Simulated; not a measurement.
**Simulated STM of Cu(100)-(3x1)-Au surface alloy**

Aim: Tersoff-Hamann images and vacuum spectra of Cu(100)-(3x1)-Au surface alloy.

Main program and level: unnamed code; plane-wave DFT, PBE-D3(BJ), built-in PAW, in the first sound run; inputs show where later runs differ.

### 1. The starting structure

The cell holds 12 atoms: 11 Cu and 1 Au. Its edges and angles: a = 7.658 Å, b = 2.553 Å, c = 22.779 Å, α = 90.0°, β = 90.0°, γ = 90.0°. Vacuum lies along c.

### 2. Relaxing the slab

The structure is relaxed first, because levels and dipoles at a surface follow the positions of the outer atoms.

Input file input.yaml:

```yaml
crystal:
  lattice:
    - [7.6579664403, 0.0, 0.0]
    - [0.0, 2.5526554801, 0.0]
    - [0.0, 0.0, 22.779]
  atoms:
    - { symbol: Cu, position: [0.16666667, 0.5, 0.373150709] }
    - { symbol: Cu, position: [0.5, 0.5, 0.373150709] }
    - { symbol: Cu, position: [0.83333333, 0.5, 0.373150709] }
    - { symbol: Cu, position: [0.0, 0.0, 0.4523903595] }
    - { symbol: Cu, position: [0.33333333, 0.0, 0.4523903595] }
    - { symbol: Cu, position: [0.66666667, 0.0, 0.4523903595] }
    - { symbol: Cu, position: [0.16666667, 0.5, 0.5316300101] }
    - { symbol: Cu, position: [0.5, 0.5, 0.5316300101] }
    - { symbol: Cu, position: [0.83333333, 0.5, 0.5316300101] }
    - { symbol: Cu, position: [0.0, 0.0, 0.6108696607] }
    - { symbol: Cu, position: [0.33333333, 0.0, 0.6108696607] }
    - { symbol: Au, position: [0.66666667, 0.0, 0.626849291] }
kpoints:
  mp_grid: { grid: [4, 11, 1] }
hamiltonian:
  xc: pbe
  dispersion: d3bj
scf:
  occupations: { method: fermi_dirac, width: 0.1 }
  convergence: { dr2_threshold: 1.0e-08 }
efield:
  axis: 3
  dipole_correction: true
  ramp_position: 0.97
  ramp_width: 0.06
relax:
  f_tol: 0.015
  max_steps: 90
  constraints: [{ sites: [0, 1, 2, 3, 4, 5] }]
output:
  write_potential: true
  write_density: true
  volumetric_format: npy
```

Command:

```console
dft run input.yaml --threads 4 --pin off --max-ram 12288MiB --backend cpu --events-out ev --progress --plain --runs-dir out
```

Numbers of over 12 decimals in the logs are rounded to 6 here.

The log of the run:

```text
Engine: dft, aarch64-unknown-linux-gnu
Pseudopotentials: kind: paw
Pseudopotential: Cu, paw, valence charge 19, recommended cutoff 420 eV (normal), Cu.paw
Pseudopotential: Au, paw, valence charge 19, recommended cutoff 420 eV (normal), Au.paw
Functional definition: PBE
  parameter kappa = 0.804
  parameter beta = 0.066725
  exchange = pbe_x(kappa = kappa, mu = beta*pi^2/3)
  correlation = pbe_c(beta = beta)
Crystal: 12 atoms, lattice volume = 445.287 Å³
Basis set: ecut = 420 eV, 8745 PW (Γ), exchange–correlation on 108×36×320 points (8 copies of the dense FFT grid, shifted against one another)
Bands: 137, of which v1, the nominal top of the filled ones, is band 114 counted from 1 (113 counted from 0)
Symmetry: 4 space group operations
Space group: Pmm2 (ITA 25), of the structure as read, at distance tolerance 7.6e-5 Å
k-points: 18 of 44
Non-local potential: Cu, projectors of the file, l = 0: 3, l = 1: 2, l = 2: 3, l = 3: 1
Non-local potential: Au, projectors of the file, l = 0: 3, l = 1: 2, l = 2: 2, l = 3: 1
PAW form: soft (Blöchl's): semilocal exchange-correlation on the pseudo side does not see the compensation charge
PAW one-centre angular grid: Cu, 590 points (default); XC on 64 Gauss nodes
PAW one-centre angular grid: Au, 590 points (default); XC on 64 Gauss nodes
Initial density: superposition of atomic densities (neutral atoms: chi_scale 0, normalization atom), corrected by the library's trained network
Initial wavefunctions: pseudopotential atomic-orbital guess
Functional: x = pbe(κ = 0.804, μ = 0.219515), c = pbe(β = 0.066725)
SCF iter   1: F=—  HF=-86027.908303 eV  |F-HF|=—  |Δ(HF+E_count)|=         —  Δρ=1.89e-3  dr2=7.35e-2  ethr=1.77e-3  p=-0.030 e·Å  D=-1.23e-2 V/Å  ΔV_dip=0.28 eV  dr2_dipole=1.32e-4  V_vac-E_F(+/−)=4.75/4.47 eV  ⟨swp⟩=7.5  Hψ=10376  notcnv=0  defer=78
efield: sawtooth ramp at fractional position 0.9700 (set: `efield.ramp_position`, or a place that a band, a saddle search or an elastic batch's reference lends), width 0.0600; the density the first Hamiltonian is built on has a dipole p = -0.030 e·Å; the dipole correction subtracts the counter field D = -1.23e-2 V/Å, which shifts the + side's vacuum level by +0.28 eV against the − side's; the planar-averaged density in the ramp window peaks in size at 3.8e-5 e/Å³
preconditioner: auto → LDOS  [metal: Δε(μ)=0.010 eV  Ē_g=8.046 eV  σ=0.100 eV  W_gap=0.02  n_scr=76 (ndim 8)  ℏωp=20.2 eV  f_vac=0.620  D(μ)=3.91/eV (n_scr^D=22)  β→1.0]
SCF iter   2: F=—  HF=-86027.930886 eV  |F-HF|=—  |Δ(HF+E_count)|=   2.26e-2  Δρ=4.08e-3  dr2=5.32e-2  ethr=3.23e-5  p=-0.030 e·Å  D=-1.24e-2 V/Å  ΔV_dip=0.28 eV  dr2_dipole=5.50e-5  V_vac-E_F(+/−)=4.86/4.58 eV  ⟨swp⟩=2.9  Hψ=5249  notcnv=0  defer=204
SCF iter   3: F=—  HF=-86027.919899 eV  |F-HF|=—  |Δ(HF+E_count)|=   1.10e-2  Δρ=7.04e-4  dr2=3.30e-3  ethr=2.33e-5  p=-0.030 e·Å  D=-1.22e-2 V/Å  ΔV_dip=0.28 eV  dr2_dipole=2.77e-5  V_vac-E_F(+/−)=4.85/4.58 eV  ⟨swp⟩=2.0  Hψ=3179  notcnv=0  defer=204
SCF iter   4: F=—  HF=-86027.920072 eV  |F-HF|=—  |Δ(HF+E_count)|=   1.73e-4  Δρ=5.38e-4  dr2=1.24e-3  ethr=1.45e-6  p=-0.030 e·Å  D=-1.21e-2 V/Å  ΔV_dip=0.28 eV  dr2_dipole=7.70e-7  V_vac-E_F(+/−)=4.84/4.57 eV  ⟨swp⟩=2.4  Hψ=3636  notcnv=0  defer=204
SCF iter   5: F=—  HF=-86027.920050 eV  |F-HF|=—  |Δ(HF+E_count)|=   2.21e-5  Δρ=1.72e-4  dr2=1.06e-4  ethr=5.42e-7  p=-0.030 e·Å  D=-1.20e-2 V/Å  ΔV_dip=0.27 eV  dr2_dipole=7.24e-7  V_vac-E_F(+/−)=4.85/4.58 eV  ⟨swp⟩=2.0  Hψ=3379  notcnv=0  defer=204
SCF iter   6: F=—  HF=-86027.920068 eV  |F-HF|=—  |Δ(HF+E_count)|=   1.79e-5  Δρ=1.17e-4  dr2=4.42e-5  ethr=4.67e-8  p=-0.030 e·Å  D=-1.20e-2 V/Å  ΔV_dip=0.27 eV  dr2_dipole=2.30e-7  V_vac-E_F(+/−)=4.86/4.58 eV  ⟨swp⟩=2.4  Hψ=3936  notcnv=0  defer=204
SCF iter   7: F=—  HF=-86027.920088 eV  |F-HF|=—  |Δ(HF+E_count)|=   2.03e-5  Δρ=3.17e-5  dr2=4.44e-6  ethr=1.94e-8  p=-0.029 e·Å  D=-1.20e-2 V/Å  ΔV_dip=0.27 eV  dr2_dipole=2.02e-8  V_vac-E_F(+/−)=4.86/4.59 eV  ⟨swp⟩=2.0  Hψ=3329  notcnv=0  defer=204
SCF iter   8: F=—  HF=-86027.920346 eV  |F-HF|=—  |Δ(HF+E_count)|=   2.58e-4  Δρ=2.89e-5  dr2=2.78e-6  ethr=1.95e-9  p=-0.029 e·Å  D=-1.19e-2 V/Å  ΔV_dip=0.27 eV  dr2_dipole=2.99e-11  V_vac-E_F(+/−)=4.86/4.59 eV  ⟨swp⟩=2.0  Hψ=3590  notcnv=0  defer=201
SCF iter   9: F=—  HF=-86027.920346 eV  |F-HF|=—  |Δ(HF+E_count)|=   3.54e-7  Δρ=6.49e-6  dr2=2.15e-7  ethr=1.22e-9  p=-0.029 e·Å  D=-1.19e-2 V/Å  ΔV_dip=0.27 eV  dr2_dipole=4.62e-9  V_vac-E_F(+/−)=4.86/4.59 eV  ⟨swp⟩=2.0  Hψ=3301  notcnv=0  defer=201
SCF iter  10: F=—  HF=-86027.920346 eV  |F-HF|=—  |Δ(HF+E_count)|=   8.02e-8  Δρ=3.09e-6  dr2=4.00e-8  ethr=9.42e-11  p=-0.029 e·Å  D=-1.19e-2 V/Å  ΔV_dip=0.27 eV  dr2_dipole=6.67e-10  V_vac-E_F(+/−)=4.86/4.59 eV  ⟨swp⟩=2.2  Hψ=3450  notcnv=0  defer=201
SCF iter  11: F=—  HF=-86027.920346 eV  |F-HF|=—  |Δ(HF+E_count)|=   2.31e-7  Δρ=3.28e-6  dr2=3.35e-8  ethr=4.39e-12  p=-0.029 e·Å  D=-1.19e-2 V/Å  ΔV_dip=0.27 eV  dr2_dipole=6.79e-10  V_vac-E_F(+/−)=4.86/4.59 eV  ⟨swp⟩=9.9  Hψ=16992  notcnv=0
SCF iter  12: F=-86027.920346 eV  HF=-86027.920346 eV  |F-HF|=5.11e-8  |Δ(HF+E_count)|=   1.02e-8  Δρ=1.29e-6  dr2=5.14e-9  ethr=4.39e-12  p=-0.029 e·Å  D=-1.19e-2 V/Å  ΔV_dip=0.27 eV  dr2_dipole=3.27e-11  V_vac-E_F(+/−)=4.86/4.59 eV  ⟨swp⟩=7.5  Hψ=16531  notcnv=0
SCF 1 converged in 12 iterations: F = -86027.920346 eV  dr2 = 5.14e-9
  greatest PAW one-centre occupation: 1.000 electrons in one spin orbital (limit 2), on the Au atom at site 11 (counted from 0), in its partial waves of l = 0
relax step   1: F+E_penalty+E_count = -86027.92034623 eV  Δ(F+E_penalty+E_count) = +0.000e0 eV  max|allowed force component| = 4.044e-1 eV/Å  Δτ_max = 0.0000 Å  (12 SCF iters, accepted)
Initial density: handed on by an earlier stage of this run
Initial wavefunctions: those handed on with the density
iter 1 solved again at ethr=2.63e-5 eV; its pass at ethr=3.10e-3 eV (dr2=6.00e-2 eV) is discarded
SCF iter   1: F=—  HF=-86027.979754 eV  |F-HF|=—  |Δ(HF+E_count)|=         —  Δρ=3.35e-3  dr2=4.52e-2  ethr=2.63e-5  p=-0.029 e·Å  D=-1.19e-2 V/Å  ΔV_dip=0.27 eV  dr2_dipole=1.78e-3  V_vac-E_F(+/−)=4.85/4.58 eV  ⟨swp⟩=2.0  Hψ=9065  notcnv=0  defer=212
[...]
SCF iter   9: F=—  HF=-86027.978771 eV  |F-HF|=—  |Δ(HF+E_count)|=   1.96e-7  Δρ=8.57e-6  dr2=2.78e-7  ethr=3.42e-10  p=-0.024 e·Å  D=-9.82e-3 V/Å  ΔV_dip=0.22 eV  dr2_dipole=1.02e-8  V_vac-E_F(+/−)=4.82/4.59 eV  ⟨swp⟩=2.0  Hψ=3308  notcnv=0  defer=212
SCF iter  10: F=-86027.978772 eV  HF=-86027.978771 eV  |F-HF|=1.19e-7  |Δ(HF+E_count)|=   1.94e-8  Δρ=1.37e-6  dr2=8.51e-9  ethr=4.39e-12  p=-0.024 e·Å  D=-9.82e-3 V/Å  ΔV_dip=0.22 eV  dr2_dipole=6.82e-10  V_vac-E_F(+/−)=4.82/4.59 eV  ⟨swp⟩=8.8  Hψ=18454  notcnv=0
SCF 3 converged in 10 iterations: F = -86027.978772 eV  dr2 = 8.51e-9
relax step   3: F+E_penalty+E_count = -86027.97877159 eV  Δ(F+E_penalty+E_count) = -1.044e-2 eV  max|allowed force component| = 3.050e-2 eV/Å  Δτ_max = 0.0402 Å  (10 SCF iters, accepted)
SCF iter   1: F=—  HF=-86027.978650 eV  |F-HF|=—  |Δ(HF+E_count)|=         —  Δρ=1.36e-4  dr2=4.19e-5  ethr=2.78e-7  p=-0.024 e·Å  D=-9.82e-3 V/Å  ΔV_dip=0.22 eV  dr2_dipole=5.80e-8  V_vac-E_F(+/−)=4.82/4.59 eV  ⟨swp⟩=3.1  Hψ=4646  notcnv=0  defer=212
efield: sawtooth ramp at fractional position 0.9700 (set: `efield.ramp_position`, or a place that a band, a saddle search or an elastic batch's reference lends), width 0.0600; the density the first Hamiltonian is built on has a dipole p = -0.024 e·Å; the dipole correction subtracts the counter field D = -9.82e-3 V/Å, which shifts the + side's vacuum level by +0.22 eV against the − side's; the planar-averaged density in the ramp window peaks in size at 2.1e-5 e/Å³
preconditioner: auto → LDOS  [metal: Δε(μ)=0.049 eV  Ē_g=8.213 eV  σ=0.100 eV  W_gap=0.12  n_scr=76 (ndim 8)  ℏωp=20.2 eV  f_vac=0.624  D(μ)=4.01/eV (n_scr^D=22)  β→1.0]
SCF iter   2: F=—  HF=-86027.978671 eV  |F-HF|=—  |Δ(HF+E_count)|=   2.03e-5  Δρ=1.17e-4  dr2=4.79e-5  ethr=1.84e-8  p=-0.024 e·Å  D=-9.76e-3 V/Å  ΔV_dip=0.22 eV  dr2_dipole=8.20e-7  V_vac-E_F(+/−)=4.81/4.59 eV  ⟨swp⟩=2.9  Hψ=5188  notcnv=0  defer=212
SCF iter   3: F=—  HF=-86027.978658 eV  |F-HF|=—  |Δ(HF+E_count)|=   1.26e-5  Δρ=1.40e-4  dr2=5.38e-5  ethr=1.84e-8  p=-0.024 e·Å  D=-9.87e-3 V/Å  ΔV_dip=0.22 eV  dr2_dipole=2.35e-7  V_vac-E_F(+/−)=4.82/4.59 eV  ⟨swp⟩=2.2  Hψ=4215  notcnv=0  defer=212
SCF iter   4: F=—  HF=-86027.978640 eV  |F-HF|=—  |Δ(HF+E_count)|=   1.79e-5  Δρ=4.13e-5  dr2=6.12e-6  ethr=1.84e-8  p=-0.024 e·Å  D=-9.86e-3 V/Å  ΔV_dip=0.22 eV  dr2_dipole=1.64e-9  V_vac-E_F(+/−)=4.82/4.59 eV  ⟨swp⟩=2.0  Hψ=3296  notcnv=0  defer=212
SCF iter   5: F=—  HF=-86027.978877 eV  |F-HF|=—  |Δ(HF+E_count)|=   2.37e-4  Δρ=1.43e-5  dr2=5.73e-7  ethr=2.68e-9  p=-0.024 e·Å  D=-9.84e-3 V/Å  ΔV_dip=0.22 eV  dr2_dipole=2.20e-9  V_vac-E_F(+/−)=4.82/4.59 eV  ⟨swp⟩=2.0  Hψ=3451  notcnv=0  defer=212
SCF iter   6: F=—  HF=-86027.978877 eV  |F-HF|=—  |Δ(HF+E_count)|=   3.14e-8  Δρ=4.12e-6  dr2=4.65e-8  ethr=2.51e-10  p=-0.024 e·Å  D=-9.84e-3 V/Å  ΔV_dip=0.22 eV  dr2_dipole=2.68e-10  V_vac-E_F(+/−)=4.82/4.59 eV  ⟨swp⟩=2.1  Hψ=4156  notcnv=0  defer=212
SCF iter   7: F=-86027.978877 eV  HF=-86027.978877 eV  |F-HF|=1.48e-8  |Δ(HF+E_count)|=   1.76e-8  Δρ=6.50e-7  dr2=1.43e-9  ethr=4.39e-12  p=-0.024 e·Å  D=-9.84e-3 V/Å  ΔV_dip=0.22 eV  dr2_dipole=2.69e-14  V_vac-E_F(+/−)=4.82/4.59 eV  ⟨swp⟩=7.6  Hψ=18185  notcnv=0
SCF 4 converged in 7 iterations: F = -86027.978877 eV  dr2 = 1.43e-9
relax step   4: F+E_penalty+E_count = -86027.97887734 eV  Δ(F+E_penalty+E_count) = -1.058e-4 eV  max|allowed force component| = 5.627e-4 eV/Å  Δτ_max = 0.0029 Å  (7 SCF iters, accepted)
NSCF: frozen V_eff on 18 k-points
the band table was solved once a step of the walk had ended and its energy, with any forces and stress, was formed, with the checks that follow a solve (12785 applications of the Hamiltonian). They found nothing against the state; the energy, forces and stress were not computed again (output.eigenvalues in the input reference)
WARN: The output density's exchange-correlation potential varies sharply where the density is thin. Do not read a vacuum level from v_tot or v_xc, or from such a field of the output density. On a cell that repeats whose density bears no net charge and no dipole along the vacuum's axis use v_es (v_loc + v_h of the components); under efield.dipole_correction with no amplitude use v_es + v_field, which holds any externa [...]
SCF converged after 7 iterations
Free energy (F): -86027.978877 eV
Harris-Foulkes:  -86027.978877 eV  (|F-HF|=1.48e-8)
Internal energy: -86027.847677 eV  (E = F + TS)
E sigma→0 (E₀):  -86027.913277 eV
Entropy (-TS):   -0.131200 eV (-10.933 meV/atom)
Fermi energy:    2.567838 eV
Dipole field:    D = -0.009841 V/Å  (p = -0.024218 e·Å, saw-weighted, corrected)
Work function:   Φ+ = 4.8167 eV   Φ− = 4.5925 eV
Levels:          The Fermi level and band energies are counted from a zero that moves with the ramp; work functions are not
--- Per-component energies (eV) ---
  E_band       = -7427.478005
  E_kinetic    = 3903.862720
  E_local      = -479552.792394  (includes V_loc(G=0)·N_el)
  E_nonlocal   = 4383.309864
  E_hartree    = 235372.459271
  E_xc         = -1206.532804
  E_vxc        = -1537.290894  (∫ρ·V_xc dr)
  E_paw        = -28018.276891  (= ΣΔE_a)
  E_vpaw       = -5369.085287  (= ΣTr[D̂ρ^β])
  E_aug_tail   = 0.004459  (compensation charges beyond the density's cutoff)
  E_efield     = 0.000119  (sawtooth field / dipole correction)
  E_vefield    = -0.401511  (∫n·V_field dr)
  E_ewald      = 179095.160487
  E_disp       = -5.042509  (pairwise vdW)
  E_smearing   = -0.131200  (= −TS)
  E_closure    = 0.000000  (closes the sum)
  Σ components = -86027.978877   (vs F -86027.978877, Δ=0.00e0)
--- Forces (eV/Å), atoms counted from 1 ---
  atom   1  Cu     0.00000000     0.00000000     0.24284064
  atom   2  Cu    -0.00460339     0.00000000     0.23213544
  atom   3  Cu     0.00460339     0.00000000     0.23213544
  atom   4  Cu    -0.02351706     0.00000000    -0.24402649
  atom   5  Cu     0.02351706     0.00000000    -0.24402649
  atom   6  Cu     0.00000000     0.00000000    -0.21795572
  atom   7  Cu     0.00000000     0.00000000    -0.00056271
  atom   8  Cu     0.00011167     0.00000000     0.00008433
  atom   9  Cu    -0.00011167     0.00000000     0.00008433
  atom  10  Cu    -0.00015458     0.00000000    -0.00043397
  atom  11  Cu     0.00015458     0.00000000    -0.00043397
  atom  12  Au     0.00000000     0.00000000     0.00016830
  max |Σ_I F_I| component: 9.10e-6 eV/Å
--- Band table (eV; the first three rows and the last of 18) ---
  k-point 0: bands = [... 110 lower, 1.1028, 1.1168, 1.1317, 1.1394, 1.1462, 1.9752, 2.0969, 2.1241, ... 19 higher]
  k-point 1: bands = [... 110 lower, 1.0639, 1.0916, 1.1203, 1.1529, 1.1773, 2.3235, 2.4405, 2.4525, ... 19 higher]
  k-point 2: bands = [... 110 lower, 1.1115, 1.1489, 1.1573, 1.4837, 1.5987, 3.0024, 3.1676, 3.2010, ... 19 higher]
  k-point 17: bands = [... 110 lower, 2.8409, 2.9957, 3.7314, 3.8438, 4.0756, 4.1386, 4.9209, 4.9474, ... 19 higher]
--- Relaxed structure (4 steps of the walk, 4 accepted, 0 SCFs on fresh bases) ---
  F+E_penalty+E_count = -86027.97887734 eV   max|allowed force component| = 5.627e-4 eV/Å
  atoms:
    - { symbol: Cu, position: [0.166667, 0.5, 0.373151] }
    - { symbol: Cu, position: [0.500000, 0.5, 0.373151] }
    - { symbol: Cu, position: [0.833333, 0.5, 0.373151] }
    - { symbol: Cu, position: [1.6666666704153363e-9, 0.0, 0.4523903595] }
    - { symbol: Cu, position: [0.333333, 0.0, 0.4523903595] }
    - { symbol: Cu, position: [0.666667, 0.0, 0.4523903595] }
    - { symbol: Cu, position: [0.166667, 0.5, 0.530658] }
    - { symbol: Cu, position: [0.498528, 0.5, 0.530704] }
    - { symbol: Cu, position: [0.834806, 0.5, 0.530704] }
    - { symbol: Cu, position: [0.00671596, 0.0, 0.608459] }
    - { symbol: Cu, position: [0.326617, 0.0, 0.608459] }
    - { symbol: Au, position: [0.666667, 0.0, 0.620072] }
```

It took 2.9 min on 4 threads of Arm Neoverse V1, shared host; peak memory 1.8 GiB.

Step by step:

| step | energy less that of the first step (eV) | largest force component (eV/Å) |
| --- | --- | --- |
| 1 | 0.0000 | 0.4044 |
| 2 | -0.0480 | 0.2621 |
| 3 | -0.0584 | 0.0305 |
| 4 | -0.0585 | 0.0006 |

Forces are held to the 4 operations that the run works with; a distortion that breaks them can't arise in this run.

The atoms that moved most (Å):

| atom | dx | dy | dz | length |
| --- | --- | --- | --- | --- |
| Au12 | 0.000 | 0.000 | -0.154 | 0.154 |
| Cu10 | 0.051 | 0.000 | -0.055 | 0.075 |
| Cu11 | -0.051 | 0.000 | -0.055 | 0.075 |
| Cu9 | 0.011 | 0.000 | -0.021 | 0.024 |
| Cu8 | -0.011 | 0.000 | -0.021 | 0.024 |
| Cu7 | 0.000 | 0.000 | -0.022 | 0.022 |

This step gave:

```yaml
energy_at_zero_smearing: -86027.9133 eV
work_function_upper_face: 4.817 eV
work_function_lower_face: 4.592 eV
dipole_along_the_normal: -0.02422 e·Å
step_between_the_vacuum_levels: 0.2242 eV
```

The relaxation took 4 steps and lowered the energy by 0.059 eV; the largest force on the free atoms ends at 5.6e-4 eV/Å.

The work function of the upper face is 4.82 eV.

(Continued in part 2 of 4.)

[Logs are printed without paths, hosts, clocks, repeated set-up lines and the standing remarks that a program may print on its own settings, such as how far it seeks lower states.]

[Hosts, paths, dates, database ids (printed as entryN), source tags and the programs' standing remarks are cut or masked in the printed files.]
